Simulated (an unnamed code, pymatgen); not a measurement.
# An unknown phase: cell and symmetry from its lines

A single-phase powder gives the lines below with X-rays of λ = 0.7293 Å. It contains Mn, Al and Mg.

The pattern is calculated, not measured: kinematic powder X-ray diffraction, neutral independent atoms without anomalous dispersion, Lorentz-polarisation factor of an unpolarised beam without monochromator (pymatgen; isotropic B of 1.15 Å² (Mn), 1.2 Å² (Al) and 1.26 Å² (Mg)). Listed are lines of intensity 0.1 or more between 2° and 40°, the first 28.

| 2θ (°) | I |
| --- | --- |
| 7.275 | 56.2 |
| 11.427 | 3.7 |
| 14.579 | 13.7 |
| 15.338 | 3.2 |
| 15.404 | 15.2 |
| 16.995 | 100.0 |
| 21.222 | 41.8 |
| 21.270 | 13.7 |
| 21.757 | 38.5 |
| 21.944 | 7.0 |
| 22.969 | 9.7 |
| 24.640 | 0.8 |
| 26.290 | 8.1 |
| 26.767 | 5.4 |
| 26.883 | 11.0 |
| 27.923 | 0.4 |
| 29.402 | 5.5 |
| 30.611 | 7.8 |
| 30.960 | 10.8 |
| 31.095 | 7.8 |
| 31.845 | 2.8 |
| 33.101 | 0.1 |
| 33.323 | 0.9 |
| 34.378 | 2.6 |
| 34.724 | 0.3 |
| 34.754 | 1.0 |
| 34.997 | 0.3 |
| 35.525 | 14.2 |

Find the lattice, the cell and the symmetry.

A cell with tetragonal axes accounts for every line: 1/d² = (h² + k²)/a² + l²/c². Least squares over the listed lines gives 1/a² = 0.066966 and 1/c² = 0.007567 Å⁻².

| 2θ (°) | 1/d² obs | hkl | 1/d² calc |
| --- | --- | --- | --- |
| 7.275 | 0.03027 | 002 | 0.03027 |
| 11.427 | 0.07454 | 101 | 0.07453 |
| 14.579 | 0.12107 | 004 | 0.12108 |
| 15.338 | 0.13393 | 110 | 0.13393 |
| 15.404 | 0.13508 | 103 | 0.13507 |
| 16.995 | 0.16421 | 112 | 0.16420 |
| 21.222 | 0.25500 | 114 | 0.25501 |
| 21.270 | 0.25614 | 105 | 0.25615 |
| 21.757 | 0.26786 | 200 | 0.26786 |
| 21.944 | 0.27243 | 006 | 0.27243 |
| 22.969 | 0.29813 | 202 | 0.29813 |
| 24.640 | 0.34239 | 211 | 0.34240 |
| 26.290 | 0.38895 | 204 | 0.38894 |
| 26.767 | 0.40293 | 213 | 0.40294 |
| 26.883 | 0.40636 | 116 | 0.40636 |
| 27.923 | 0.43778 | 107 | 0.43777 |
| 29.402 | 0.48433 | 008 | 0.48432 |
| 30.611 | 0.52401 | 215 | 0.52402 |
| 30.960 | 0.53574 | 220 | 0.53573 |
| 31.095 | 0.54030 | 206 | 0.54029 |
| 31.845 | 0.56600 | 222 | 0.56600 |
| 33.101 | 0.61026 | 301 | 0.61026 |
| 33.323 | 0.61824 | 118 | 0.61825 |
| 34.378 | 0.65680 | 224 | 0.65681 |
| 34.724 | 0.66968 | 310 | 0.66966 |
| 34.754 | 0.67080 | 303 | 0.67080 |
| 34.997 | 0.67992 | 109 | 0.67993 |
| 35.525 | 0.69993 | 312 | 0.69993 |

Cell: a = 3.8643 Å, c = 11.4954 Å; volume 171.7 Å³.

All indices obey h+k+l=2n, so the lattice is body-centred (I). The space group sets no further condition on zones or rows. Absences alone leave I4, I-4, I4/m, I422, I4mm, I-4m2, I-42m and I4/mmm; intensities must choose among them.

The lines alone don't give the cell's content. In the model, 2 formula units of MgMn2Al2 fill the cell, 17.2 Å³ a site, density 3.64 g/cm³.

The structure behind the pattern is MgMn2Al2 in I4/mmm (no. 139):

```
site  atom    x    y       z
  4d    Mn    0  1/2     1/4
  4e    Al  1/2  1/2  0.1087
  2a    Mg    0    0       0
```

The structure is made up (other elements in a known structure type) and was relaxed with DFT (PBE) in that symmetry; it need not be stable. For this simulation it was changed by hand, without relaxation: the Al site 2 is moved by 0.0259 Å.

Measured cost of the runs behind these results (MgMn2Al2), all on 4 threads of Arm Neoverse V1, shared host:

| program | run | level | atoms | k-mesh | cutoff | wall time |
| --- | --- | --- | --- | --- | --- | --- |
| pymatgen | X-ray powder pattern | – | – | – | – | 1.5 s |
| unnamed code | cell relaxation | PBE, spin-polarised | 5 | 9×9×9 | 420 eV | 62 s |

[Logs are printed without paths, hosts, clocks, repeated set-up lines and the standing remarks that a program may print on its own settings, such as how far it seeks lower states.]

[A formula made up here can match a known compound.]
